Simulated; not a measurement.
**The 2H-MoSTe bilayer (2H stacking) between two gates**

How do the bands of the 2H-MoSTe bilayer (2H stacking) follow a displacement field between two gates?

Method: plane-wave DFT, PBE-D3(BJ), built-in PAW.

### Step 1. The structure

The cell holds 6 atoms: 2 Te, 2 Mo and 2 S. Its edges and angles: a = 3.365 Å, b = 3.365 Å, c = 51.249 Å, α = 90.0°, β = 90.0°, γ = 120.0°. Regions: layer 1: 2H-MoSTe, 3 atoms (1 Te, 1 Mo and 1 S); layer 2: 2H-MoSTe, 3 atoms (1 Te, 1 Mo and 1 S). Vacuum lies along c.

### Step 2. Relaxation

The starting cell is a guess, so the in-plane lattice and the atoms are relaxed first, with the slab cut off from its images along the normal.

Contents of input.yaml:

```yaml
crystal:
  lattice:
    - [3.365, 0.0, 0.0]
    - [-1.6825, 2.9141754837, 0.0]
    - [0.0, 0.0, 51.2487031082]
  atoms:
    - { symbol: Te, position: [0.3333333333, 0.6666666667, 0.4009857568] }
    - { symbol: Mo, position: [0.0, 0.0, 0.4399495609] }
    - { symbol: S, position: [0.3333333333, 0.6666666667, 0.469267515] }
    - { symbol: Te, position: [0.0, 0.0, 0.530732485] }
    - { symbol: Mo, position: [0.3333333333, 0.6666666667, 0.5696962891] }
    - { symbol: S, position: [0.0, 0.0, 0.5990142432] }
  periodic: [true, true, false]
kpoints:
  mp_grid: { grid: [12, 12, 1] }
hamiltonian:
  xc: pbe
  dispersion: d3bj
scf:
  occupations: { method: fermi_dirac, width: 0.05 }
  convergence: { dr2_threshold: 1.0e-09 }
relax:
  f_tol: 0.004
  max_steps: 90
  cell: {}
output:
  write_potential: true
  write_density: true
  volumetric_format: npy
```

Run with:

```
dft run input.yaml --threads 4 --pin off --max-ram 8192MiB --backend cpu --events-out ev --progress --plain --runs-dir out
```

Numbers of over 12 decimals in the logs are rounded to 6 here.

Output:

```text
Warning: relax.cell: scf.convergence.dr2_threshold = 1e-9 eV is looser than the 1.47794085749e-10 eV advised for a relaxation that steers and ends on the stress (1e-10 eV for each atom of the cell: 6, times the square of relax.cell.stress_2d_tol = 0.05 N/m over 20.1 Å (the atoms' height at the walk's start and 5 Å past either face), 2.482e-2 GPa, over a crystal's default 0.05). What an SCF threshold leaves in a stress goes as its square root, and in the free energy as the threshold itself, and one threshold admits the most on a small cell: [figures from the program's tests cut] Set scf.convergence.dr2_threshold to 1.47794085749e-10 eV or tighter. [rest of the remark cut]
Engine: dft, x86_64-unknown-linux-gnu
Pseudopotentials: kind: paw
Pseudopotential: Te, paw, valence charge 16, recommended cutoff 420 eV (normal), Te.paw
Pseudopotential: Mo, paw, valence charge 14, recommended cutoff 420 eV (normal), Mo.paw
Pseudopotential: S, paw, valence charge 6, recommended cutoff 420 eV (normal), S.paw
Functional definition: PBE
  parameter kappa = 0.804
  parameter beta = 0.066725
  exchange = pbe_x(kappa = kappa, mu = beta*pi^2/3)
  correlation = pbe_c(beta = beta)
Crystal: 6 atoms, lattice volume = 502.555 Å³
Basis set: ecut = 420 eV, 9903 PW (Γ), exchange–correlation on 48×48×720 points (8 copies of the dense FFT grid, shifted against one another)
Bands: 44, of which v1, the nominal top of the filled ones, is band 36 counted from 1 (35 counted from 0)
Symmetry: 6 space group operations
Space group: P3m1 (ITA 156), of the structure as read, at distance tolerance 8.0e-5 Å
k-points: 19 of 144 (time reversal used)
Non-local potential: Te, projectors of the file, l = 0: 2, l = 1: 2, l = 2: 2, l = 3: 2
Non-local potential: Mo, projectors of the file, l = 0: 3, l = 1: 2, l = 2: 2, l = 3: 1
Non-local potential: S, projectors of the file, l = 0: 2, l = 1: 2, l = 2: 2
PAW form: soft (Blöchl's): semilocal exchange-correlation on the pseudo side does not see the compensation charge
PAW one-centre angular grid: Te, 590 points (default); XC on 64 Gauss nodes
PAW one-centre angular grid: Mo, 590 points (default); XC on 64 Gauss nodes
PAW one-centre angular grid: S, 110 points (default); XC on 64 Gauss nodes
Initial density: superposition of atomic densities (neutral atoms: chi_scale 0, normalization atom), corrected by the library's trained network
Initial wavefunctions: pseudopotential atomic-orbital guess
Functional: x = pbe(κ = 0.804, μ = 0.219515), c = pbe(β = 0.066725)
SCF iter   1: F=—  HF=-25681.510377 eV  |F-HF|=—  |Δ(HF+E_count)|=         —  Δρ=3.23e-3  dr2=6.53e-1  ethr=1.77e-3  ⟨swp⟩=18.1  Hψ=5760  notcnv=0
preconditioner: auto → Resta (q_TF=auto, 1.974 Å⁻¹)  ε∞=2.9  [insulator: Δε(μ)=0.619 eV  Ē_g=7.146 eV  σ=0.050 eV  W_gap=0.99  n_scr=32 (ndim 8)  ℏωp=9.9 eV  f_vac=0.727  D(μ)=0.01/eV (n_scr^D=0)  ε∞_Penn≈2.9  vacuum switching on, ρ_ref=3.7e-3 e/Å³]
SCF iter   2: F=—  HF=-25682.000265 eV  |F-HF|=—  |Δ(HF+E_count)|=   4.90e-1  Δρ=2.16e-2  dr2=9.94e1  ethr=9.07e-4  ⟨swp⟩=4.2  Hψ=1527  notcnv=0  defer=19  recentre
preconditioner: auto → LDOS  [metal: Δε(μ)=0.027 eV  Ē_g=7.134 eV  σ=0.050 eV  W_gap=0.13  n_scr=32 (ndim 8)  ℏωp=9.9 eV  f_vac=0.727  D(μ)=8.41/eV (n_scr^D=28)  β→1.0]
SCF iter   3: F=—  HF=-25681.508537 eV  |F-HF|=—  |Δ(HF+E_count)|=   4.92e-1  Δρ=2.88e-3  dr2=5.83e-1  ethr=9.07e-4  ⟨swp⟩=3.9  Hψ=1392  notcnv=0  defer=16
SCF iter   4: F=—  HF=-25681.497397 eV  |F-HF|=—  |Δ(HF+E_count)|=   1.11e-2  Δρ=2.59e-3  dr2=4.61e-1  ethr=8.10e-4  ⟨swp⟩=2.4  Hψ=1072  notcnv=0  defer=5
SCF iter   5: F=—  HF=-25681.480673 eV  |F-HF|=—  |Δ(HF+E_count)|=   1.67e-2  Δρ=1.92e-3  dr2=3.21e-1  ethr=6.41e-4  ⟨swp⟩=1.4  Hψ=828  notcnv=0  defer=8
SCF iter   6: F=—  HF=-25681.455726 eV  |F-HF|=—  |Δ(HF+E_count)|=   2.49e-2  Δρ=5.28e-4  dr2=3.07e-2  ethr=4.46e-4  ⟨swp⟩=3.1  Hψ=1258  notcnv=0  defer=10
SCF iter   7: F=—  HF=-25681.455415 eV  |F-HF|=—  |Δ(HF+E_count)|=   3.11e-4  Δρ=3.68e-4  dr2=1.93e-3  ethr=4.26e-5  ⟨swp⟩=2.5  Hψ=1253  notcnv=0  defer=11
SCF iter   8: F=—  HF=-25681.455366 eV  |F-HF|=—  |Δ(HF+E_count)|=   4.84e-5  Δρ=2.65e-4  dr2=2.31e-3  ethr=2.68e-6  ⟨swp⟩=3.1  Hψ=1460  notcnv=0  defer=11
SCF iter   9: F=—  HF=-25681.456165 eV  |F-HF|=—  |Δ(HF+E_count)|=   7.99e-4  Δρ=4.17e-4  dr2=3.61e-2  ethr=2.68e-6  ⟨swp⟩=2.3  Hψ=1053  notcnv=0  defer=11  recentre
SCF iter  10: F=—  HF=-25681.455298 eV  |F-HF|=—  |Δ(HF+E_count)|=   8.67e-4  Δρ=1.66e-4  dr2=1.29e-3  ethr=2.68e-6  ⟨swp⟩=2.5  Hψ=1059  notcnv=0  defer=11
SCF iter  11: F=—  HF=-25681.455290 eV  |F-HF|=—  |Δ(HF+E_count)|=   7.72e-6  Δρ=6.21e-5  dr2=2.72e-5  ethr=1.79e-6  ⟨swp⟩=1.4  Hψ=907  notcnv=0  defer=11
SCF iter  12: F=—  HF=-25681.455267 eV  |F-HF|=—  |Δ(HF+E_count)|=   2.28e-5  Δρ=3.34e-5  dr2=2.70e-5  ethr=3.78e-8  ⟨swp⟩=3.1  Hψ=1680  notcnv=0  defer=11
SCF iter  13: F=—  HF=-25681.455269 eV  |F-HF|=—  |Δ(HF+E_count)|=   2.06e-6  Δρ=1.60e-5  dr2=3.80e-5  ethr=3.74e-8  ⟨swp⟩=2.5  Hψ=1327  notcnv=0  defer=11
SCF iter  14: F=—  HF=-25681.455271 eV  |F-HF|=—  |Δ(HF+E_count)|=   1.52e-6  Δρ=9.30e-6  dr2=1.12e-5  ethr=3.74e-8  ⟨swp⟩=1.9  Hψ=964  notcnv=0  defer=11
SCF iter  15: F=—  HF=-25681.455264 eV  |F-HF|=—  |Δ(HF+E_count)|=   6.74e-6  Δρ=3.40e-6  dr2=9.25e-7  ethr=1.56e-8  ⟨swp⟩=1.9  Hψ=1129  notcnv=0  defer=11
SCF iter  16: F=—  HF=-25681.455134 eV  |F-HF|=—  |Δ(HF+E_count)|=   1.30e-4  Δρ=9.67e-7  dr2=4.07e-8  ethr=1.28e-9  ⟨swp⟩=2.2  Hψ=1131  notcnv=0  defer=11
SCF iter  17: F=—  HF=-25681.455134 eV  |F-HF|=—  |Δ(HF+E_count)|=   1.86e-9  Δρ=5.67e-7  dr2=7.93e-9  ethr=5.65e-11  ⟨swp⟩=3.1  Hψ=1376  notcnv=0  defer=11
SCF iter  18: F=—  HF=-25681.455134 eV  |F-HF|=—  |Δ(HF+E_count)|=   3.25e-9  Δρ=5.35e-7  dr2=1.16e-8  ethr=1.10e-11  ⟨swp⟩=3.2  Hψ=1537  notcnv=0  defer=11
SCF iter  19: F=—  HF=-25681.455134 eV  |F-HF|=—  |Δ(HF+E_count)|=  4.73e-10  Δρ=2.20e-7  dr2=1.31e-9  ethr=1.10e-11  ⟨swp⟩=2.4  Hψ=1001  notcnv=0  defer=11
SCF iter  20: F=-25681.455134 eV  HF=-25681.455134 eV  |F-HF|=9.09e-11  |Δ(HF+E_count)|=  3.75e-10  Δρ=5.16e-8  dr2=6.00e-11  ethr=1.39e-12  ⟨swp⟩=11.9  Hψ=6034  notcnv=0
SCF 1 converged in 20 iterations: F = -25681.455134 eV  dr2 = 6.00e-11
  greatest PAW one-centre occupation: 0.998 electrons in one spin orbital (limit 2), on the Mo atom at site 4 (counted from 0), in its partial waves of l = 0
relax step   1: F+E_penalty+E_count = -25681.45513420 eV  Δ(F+E_penalty+E_count) = +0.000e0 eV  max|allowed force component| = 1.124e0 eV/Å  Δτ_max = 0.0000 Å  P = -6.993 N/m  Ω = 502.555 Å³  fix = [c, alpha, beta]  reactions: c +0.000 N/m  (20 SCF iters, accepted)
[...]
SCF iter   9: F=—  HF=-25681.618958 eV  |F-HF|=—  |Δ(HF+E_count)|=   1.29e-4  Δρ=3.75e-6  dr2=1.87e-7  ethr=3.47e-9  ⟨swp⟩=2.6  Hψ=1271  notcnv=0  defer=22
SCF iter  10: F=—  HF=-25681.618958 eV  |F-HF|=—  |Δ(HF+E_count)|=   1.55e-7  Δρ=1.42e-6  dr2=1.63e-8  ethr=2.59e-10  ⟨swp⟩=3.7  Hψ=1808  notcnv=0  defer=22
SCF iter  11: F=—  HF=-25681.618958 eV  |F-HF|=—  |Δ(HF+E_count)|=   1.50e-8  Δρ=6.73e-7  dr2=5.94e-9  ethr=2.26e-11  ⟨swp⟩=2.9  Hψ=1455  notcnv=0  defer=22
SCF iter  12: F=—  HF=-25681.618958 eV  |F-HF|=—  |Δ(HF+E_count)|=   4.50e-9  Δρ=3.25e-7  dr2=1.23e-9  ethr=8.25e-12  ⟨swp⟩=2.9  Hψ=1239  notcnv=0  defer=22
SCF iter  13: F=-25681.618958 eV  HF=-25681.618958 eV  |F-HF|=1.41e-9  |Δ(HF+E_count)|=   1.09e-9  Δρ=1.47e-7  dr2=1.52e-10  ethr=1.39e-12  ⟨swp⟩=11.7  Hψ=6007  notcnv=0
SCF 3 converged in 13 iterations: F = -25681.618958 eV  dr2 = 1.52e-10
relax step   3: F+E_penalty+E_count = -25681.61895807 eV  Δ(F+E_penalty+E_count) = -1.638e-1 eV  max|allowed force component| = 2.913e-1 eV/Å  Δτ_max = 0.0950 Å  P = -1.354 N/m  Ω = 491.226 Å³  energy of the carried Pulay correction = +4.599e-4 eV  fix = [c, alpha, beta]  reactions: c -0.000 N/m  (13 SCF iters, accepted)
[...]
relax step   4: F+E_penalty+E_count = -25681.62974498 eV  Δ(F+E_penalty+E_count) = -1.079e-2 eV  max|allowed force component| = 4.160e-2 eV/Å  Δτ_max = 0.0958 Å  P = -0.046 N/m  Ω = 491.139 Å³  energy of the carried Pulay correction = +4.634e-4 eV  fix = [c, alpha, beta]  reactions: c -0.000 N/m  (12 SCF iters, accepted)
[...]
relax step   5: F+E_penalty+E_count = -25681.63037175 eV  Δ(F+E_penalty+E_count) = -6.268e-4 eV  max|allowed force component| = 1.816e-2 eV/Å  Δτ_max = 0.0175 Å  P = -0.067 N/m  Ω = 490.785 Å³  energy of the carried Pulay correction = +4.780e-4 eV  fix = [c, alpha, beta]  reactions: c -0.000 N/m  (10 SCF iters, accepted)
[...]
relax step   6: F+E_penalty+E_count = -25681.63046108 eV  Δ(F+E_penalty+E_count) = -8.932e-5 eV  max|allowed force component| = 2.689e-3 eV/Å  Δτ_max = 0.0058 Å  P = -0.011 N/m  Ω = 490.377 Å³  energy of the carried Pulay correction = +4.947e-4 eV  fix = [c, alpha, beta]  reactions: c -0.000 N/m  (9 SCF iters, accepted)
Initial wavefunctions: pseudopotential atomic-orbital guess (no wavefunctions were taken with the density)
iter 1 solved again at ethr=1.08e-7 eV; its pass at ethr=3.10e-3 eV (dr2=7.75e-5 eV) is discarded
SCF iter   1: F=—  HF=-25681.630177 eV  |F-HF|=—  |Δ(HF+E_count)|=         —  Δρ=1.69e-5  dr2=1.97e-7  ethr=1.08e-7  ⟨swp⟩=6.2  Hψ=9945  notcnv=0
preconditioner: auto → LDOS  [insulator: Δε(μ)=0.184 eV  Ē_g=7.447 eV  σ=0.050 eV  W_gap=0.64  n_scr=32 (ndim 8)  ℏωp=10.1 eV  f_vac=0.733  D(μ)=0.62/eV (n_scr^D=6)  ε∞_Penn≈2.8  β→1.0]
SCF iter   2: F=—  HF=-25681.629947 eV  |F-HF|=—  |Δ(HF+E_count)|=   2.30e-4  Δρ=3.59e-6  dr2=6.93e-8  ethr=2.73e-10  ⟨swp⟩=4.4  Hψ=2568  notcnv=0
SCF iter   3: F=—  HF=-25681.629947 eV  |F-HF|=—  |Δ(HF+E_count)|=   5.58e-9  Δρ=2.73e-6  dr2=2.59e-7  ethr=9.62e-11  ⟨swp⟩=2.8  Hψ=1692  notcnv=0  recentre
SCF iter   4: F=—  HF=-25681.629947 eV  |F-HF|=—  |Δ(HF+E_count)|=   8.13e-9  Δρ=1.94e-6  dr2=1.03e-7  ethr=9.62e-11  ⟨swp⟩=4.0  Hψ=2176  notcnv=0
SCF iter   5: F=—  HF=-25681.629947 eV  |F-HF|=—  |Δ(HF+E_count)|=   6.98e-9  Δρ=5.24e-7  dr2=5.37e-9  ethr=9.62e-11  ⟨swp⟩=2.1  Hψ=954  notcnv=0
SCF iter   6: F=-25681.629947 eV  HF=-25681.629947 eV  |F-HF|=2.11e-10  |Δ(HF+E_count)|=  3.49e-10  Δρ=1.42e-7  dr2=6.27e-11  ethr=1.39e-12  ⟨swp⟩=15.3  Hψ=8387  notcnv=0
SCF 7 converged in 6 iterations: F = -25681.629947 eV  dr2 = 6.27e-11
relax step   7: F+E_penalty+E_count = -25681.62994650 eV  Δ(F+E_penalty+E_count) = +5.146e-4 eV  max|allowed force component| = 2.765e-3 eV/Å  Δτ_max = 0.0000 Å  P = -0.009 N/m  Ω = 490.377 Å³  fix = [c, alpha, beta]  reactions: c -0.000 N/m  stress off target by 8.59e-3 N/m on what of the cell is left free  SCF on the basis re-selected at this cell (its energy is not comparable with the rows above)  (6 SCF iters)
basis re-selected at this cell: Δ(F+E_penalty+E_count) = +5.146e-4 eV, ΔP = +0.002 N/m vs the last step (what re-selecting the basis moved, of the pressure what is left beyond the Pulay correction that the steps carried, after the strain that the cell walked since its last selection, with what the two solves' SCF thresholds leave and, on support functions, any second-order correction that the steps lacked; it is no m [...]
WARN: The output density's exchange-correlation potential varies sharply where the density is thin. Do not read a vacuum level from v_tot or v_xc, or from such a field of the output density. On a cell that repeats whose density bears no net charge and no dipole along the vacuum's axis use v_es (v_loc + v_h of the components); under efield.dipole_correction with no amplitude use v_es + v_field, which holds any externa [...]
SCF converged after 6 iterations
Free energy (F): -25681.629947 eV
Harris-Foulkes:  -25681.629947 eV  (|F-HF|=2.11e-10)
Internal energy: -25681.623595 eV  (E = F + TS)
E sigma→0 (E₀):  -25681.626771 eV
Entropy (-TS):   -0.006352 eV (-1.059 meV/atom)
Fermi energy:    -4.588789 eV
--- Per-component energies (eV) ---
  E_band       = -1947.816242
  E_kinetic    = 1461.427977
  E_local      = -435750.229166  (includes V_loc(G=0)·N_el)
  E_nonlocal   = -277.145184
  E_hartree    = 217260.252124
  E_xc         = -811.810954
  E_vxc        = -844.027921  (∫ρ·V_xc dr)
  E_paw        = -16928.422491  (= ΣΔE_a)
  E_vpaw       = -1058.344528  (= ΣTr[D̂ρ^β])
  E_aug_tail   = -0.000285  (compensation charges beyond the density's cutoff)
  E_ewald      = 209366.873396
  E_disp       = -2.569012  (pairwise vdW)
  E_smearing   = -0.006352  (= −TS)
  E_closure    = 0.000000  (closes the sum)
  Σ components = -25681.629947   (vs F -25681.629947, Δ=0.00e0)
--- Forces (eV/Å), atoms counted from 1 ---
  atom   1  Te     0.00000000    -0.00000000    -0.00276509
  atom   2  Mo    -0.00000000     0.00000000     0.00165359
  atom   3  S      0.00000000    -0.00000000     0.00138832
  atom   4  Te    -0.00000000     0.00000000    -0.00257111
  atom   5  Mo     0.00000000    -0.00000000     0.00241542
  atom   6  S     -0.00000000     0.00000000    -0.00012316
  max |Σ_I F_I| component: 2.04e-6 eV/Å
--- 2D stress c σ (N/m, compression-positive) ---
       -0.008586       0.000000       0.000000
        0.000000      -0.008586       0.000000
        0.000000       0.000000      -0.000000
  P = ½ c Tr σ = -0.0086 N/m
--- Band table (eV; the first three rows and the last of 19) ---
  k-point 0: bands = [... 32 lower, -5.5861, -5.5861, -5.1763, -4.6300, -3.1000, -3.1000, -2.0540, -2.0540, ... 4 higher]
  k-point 1: bands = [... 32 lower, -5.7952, -5.6710, -5.2228, -4.6818, -3.1667, -3.0490, -2.5394, -2.1917, ... 4 higher]
  k-point 2: bands = [... 32 lower, -6.1991, -5.7970, -5.6347, -4.8934, -3.6592, -3.1244, -3.0928, -2.5769, ... 4 higher]
  k-point 18: bands = [... 32 lower, -7.5994, -6.7320, -5.9721, -5.0221, -4.4464, -3.5838, -3.4819, -2.7548, ... 4 higher]
  the weakly bound empty levels are not read free of the cell's end (no_gap_told)
--- Relaxed structure (6 steps of the walk, 5 accepted, 1 SCFs on fresh bases) ---
  F+E_penalty+E_count = -25681.62994650 eV   max|allowed force component| = 2.765e-3 eV/Å   (the final SCF, on the basis selected at the relaxed cell)
  cell:  # Å, volume = 490.3770 Å³
    - [3.323979, 0.0, 0]
    - [-1.661990, 2.878650, 0]
    - [0, 0, 51.2487031082]
  atoms:
    - { symbol: Te, position: [0.333333, 0.666667, 0.404253] }
    - { symbol: Mo, position: [0, -2.775557561562892e-17, 0.441562] }
    - { symbol: S, position: [0.333333, 0.666667, 0.470405] }
    - { symbol: Te, position: [0, -2.775557561562892e-17, 0.529971] }
    - { symbol: Mo, position: [0.333333, 0.666667, 0.567335] }
    - { symbol: S, position: [0, -2.775557561562892e-17, 0.596120] }
```

Run time: 3.9 min. Hardware: 4 threads of AMD EPYC (Zen 3), shared host; peak memory 1.1 GiB.

Step by step:

```
step  energy less that of the first step (eV)  largest force component (eV/Å)  volume (Å³)
   1                                   0.0000                          1.1240       502.55
   2                                   0.2090                          2.4988       490.83
   3                                  -0.1638                          0.2913       491.23
   4                                  -0.1746                          0.0416       491.14
   5                                  -0.1752                          0.0182       490.78
   6                                  -0.1753                          0.0027       490.38
  7*                                  -0.1748                          0.0028       490.38
```

Relaxation steps marked * repeat the geometry before them on a plane-wave basis chosen anew for their cell, so energy and pressure can jump there. Relaxation step 2 was tried and not accepted.

The run keeps the 6 symmetry operations that it works with, so distortions that break them were not tested.

```csv
cell as run,before,after,change
a (Å),3.365,3.324,-1.2 %
b (Å),3.365,3.324,-1.2 %
```

The atoms that moved most (Å, along periodic axes as changes of fractional coordinates times the final cell, across vacuum about the mean position):

| atom | dx | dy | dz | length |
| --- | --- | --- | --- | --- |
| Te1 | 0.000 | 0.000 | 0.167 | 0.167 |
| S6 | 0.000 | 0.000 | -0.148 | 0.148 |
| Mo5 | 0.000 | 0.000 | -0.121 | 0.121 |
| Mo2 | 0.000 | 0.000 | 0.083 | 0.083 |
| S3 | 0.000 | 0.000 | 0.058 | 0.058 |
| Te4 | 0.000 | 0.000 | -0.039 | 0.039 |

Final coordinates:

```xyz
6
Lattice="3.3240 0.0000 0.0000 -1.6620 2.8787 0.0000 0.0000 0.0000 51.2487" Properties=species:S:1:pos:R:3
Te    0.0000    1.9191   20.7175
Mo    0.0000    0.0000   22.6295
S     0.0000    1.9191   24.1077
Te    0.0000    0.0000   27.1603
Mo    0.0000    1.9191   29.0752
S     0.0000    0.0000   30.5504
```

Numbers from this step:

```yaml
energy_at_zero_smearing: -25681.6268 eV
```

The lattice constant a goes from 3.365 to 3.324 Å.

(Continued in part 2 of 3.)

[Logs are printed without paths, hosts, clocks, repeated set-up lines and the standing remarks that a program may print on its own settings, such as how far it seeks lower states.]

[Hosts, paths, dates, database ids (printed as entryN), source tags and the programs' standing remarks are cut or masked in the printed files.]

[Maps of the electrostatic potential energy from the program leave out the sawtooth potential of an applied field or a dipole correction, so their vacuum need not be flat; planar profiles and work functions include it.]
